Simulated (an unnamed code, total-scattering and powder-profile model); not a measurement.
# The PDF of CdFe₂Bi₂

Space group I4/mmm (no. 139), a = 3.4844 Å, c = 18.9711 Å.

| site | atom | x | y | z |
| --- | --- | --- | --- | --- |
| 4e | Bi | 1/2 | 1/2 | 0.1348 |
| 2a | Cd | 0 | 0 | 0 |
| 4d | Fe | 1/2 | 0 | 1/4 |

A made-up structure: cell and coordinates come from a PBE relaxation of a made-up starting structure.

G(r) = 4πr[ρ(r) − ρ₀] is calculated in real space: each pair gives a Gaussian of variance (Ui + Uj)(1 − δ₂/r² + Qbroad²r²) and weight bi bj/⟨b⟩², damped by exp(−(Qdamp r)²/2) and cut at Qmax. Settings: X-ray weights (bi = Z), Uiso Bi 0.0029, Cd 0.0033, Fe 0.0043 Å², Qmax 22 Å⁻¹, Qdamp 0.04 Å⁻¹, Qbroad 0 Å⁻¹, δ₂ 0 Å², r up to 15.0 Å.

Q: Where are the maxima of G(r), and which pairs make the first ones?

| maximum (Å) | G (Å⁻²) | heaviest pairs near it |
| --- | --- | --- |
| 2.81 | 2.2 | Bi–Fe 2.796 Å, 4 per Bi on average |
| 3.51 | 10.0 | Bi–Cd 3.550 Å, 4 per Bi on average; Bi–Bi 3.484 Å, 4 per Bi on average |

Weights bi bj/⟨b⟩² an atom pair: Bi–Bi 2.43, Bi–Cd 1.41, Bi–Fe 0.76, Cd–Cd 0.81, Cd–Fe 0.44, Fe–Fe 0.24.

Further pairs under 3.3 Å, not among the heaviest above: Fe–Fe 2.464 Å, 4 per Fe.

Maxima of clear prominence from the shortest distance on, r in Å (G in Å⁻²): 2.81 (2.2), 3.51 (10.0), 4.46 (2.2), 4.98 (5.7), 5.67 (-0.9), 6.10 (7.0), 6.65 (-0.4), 7.03 (7.0), 7.48 (0.3), 7.80 (7.5), 8.60 (2.1), 8.97 (0.6), 9.27 (3.0), 9.84 (7.6), 10.45 (4.9), 11.01 (9.1), 11.38 (-1.1), 12.02 (2.0), 12.57 (5.1), 13.00 (8.3), 13.57 (-0.6), 13.90 (5.3), 14.32 (4.4), 14.78 (-0.5).

```csv
r (Å),G (Å⁻²)
0.90,-0.34
1.10,-0.74
1.20,-0.48
1.40,-0.86
1.50,-0.63
1.70,-0.96
1.80,-0.80
2.00,-1.07
2.20,-1.40
2.30,-1.02
2.50,-1.00
2.60,-0.70
2.80,2.17
3.00,-1.79
3.10,-1.63
3.30,-1.86
3.40,3.74
3.60,5.88
3.70,-0.87
3.90,-2.03
4.10,-1.94
4.20,-2.49
4.40,1.48
4.50,1.90
4.70,-2.62
4.80,-1.13
5.00,5.61
5.20,-1.66
5.30,-2.83
5.50,-1.94
5.60,-1.35
5.80,-2.42
6.00,2.64
6.10,6.96
6.30,-1.66
6.40,-3.37
6.60,-0.62
6.70,-0.73
6.90,1.27
7.10,4.74
7.20,-1.60
7.40,-1.06
7.50,0.15
7.70,3.17
7.90,2.73
8.00,-3.74
8.20,-2.16
8.30,-2.17
8.50,0.23
8.60,2.13
8.80,-3.80
9.00,0.23
9.10,-2.14
9.30,2.68
9.40,-1.76
9.60,-0.81
9.70,1.65
9.90,5.97
10.10,-3.55
10.20,-3.01
10.40,3.70
10.50,3.87
10.70,-4.49
10.90,3.59
11.00,9.05
11.20,-3.34
11.30,-2.20
11.50,-3.65
11.60,-3.29
11.80,-2.78
```

Measured cost: 4.1 min on 4 threads of Arm Neoverse V2, shared host (unnamed code, cell relaxation, PBE, spin-polarised, CdFe2Bi2, 5 atoms, k-mesh 7×7×7, cutoff 420 eV).

[Logs are printed without paths, hosts, clocks, repeated set-up lines and the standing remarks that a program may print on its own settings, such as how far it seeks lower states.]

[A formula made up here can match a known compound.]
